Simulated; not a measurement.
The crystal is SnSeS (1T monolayer (Janus)).

The cell holds 3 atoms: 1 Sn, 1 S and 1 Se. Cell: a = 3.788 Å, b = 3.788 Å, c = 29.300 Å, α = 90.0°, β = 90.0°, γ = 120.0°. Vacuum lies along c.

```xyz
3
Lattice="3.7883 0.0000 0.0000 -1.8942 3.2808 0.0000 0.0000 0.0000 29.3000" Properties=species:S:1:pos:R:3
Sn    0.0000    0.0000   14.7283
S     0.0000    2.1872   16.1847
Se    1.8942    1.0936   13.1153
```

The structure was relaxed with PBE. The runs that relaxed it are not among those shown.

Gaps computed with an electronic-structure code without a self-energy: PBE 0.97 eV, r2SCAN 1.27 eV and HSE06 1.67 eV.

Estimate the G0W0@PBE gap with 6×6×1 mesh, 706 empty bands, screening to 90 eV, PAW set soft_1 files.

About 2.07 eV: on its mesh the run moves the gap from 0.97 eV by +1.10 eV. Among the scalar-relativistic levels given, HSE06 is nearest (−0.40 eV). Bands and cutoff are finite, so the gap is not at the basis limit. The miss can reach some tenths of an eV and take either sign; the mesh is an error of its own. The mesh in the plane is coarse for a sheet; gap and any exciton binding can still move on denser ones. The many-body steps are scalar-relativistic: spin-orbit coupling is not in them.

Measured cost of this study's runs, whether or not they are used above (SnSeS, 3 atoms), all on 8 threads of Arm Neoverse V1, shared host:

| run | level | k-mesh | cutoff | empty bands | screening cutoff | frequencies | wall time |
| --- | --- | --- | --- | --- | --- | --- | --- |
| SCF and bands | PBE | 6×6×1 | 420 eV | – | – | – | 3 s |
| G0W0 | PBE | 6×6×1 | 420 eV | 706 | 90 eV | contour deformation | 9.2 min |
| SCF and bands | HSE06 | 6×6×1 | 420 eV | – | – | – | 44 s |
| SCF and bands | r2SCAN | 9×9×1 | 500 eV | – | – | – | 6.2 s |

[Paths, hosts, dates, memory and timing lines, banners, echoed tables and standing remarks are left out of the program output.]

[Logs are printed without paths, hosts, clocks, repeated set-up lines and the standing remarks that a program may print on its own settings, such as how far it seeks lower states.]

[Runs of the session that timed out or met a known fault of the program may be left out.]

[Cells called generated may have been cut or substituted from an entry of the Crystallography Open Database or the Materials Project.]

[Hosts, paths, dates, database ids (printed as entryN), source tags and the programs' standing remarks are cut or masked in the printed files.]
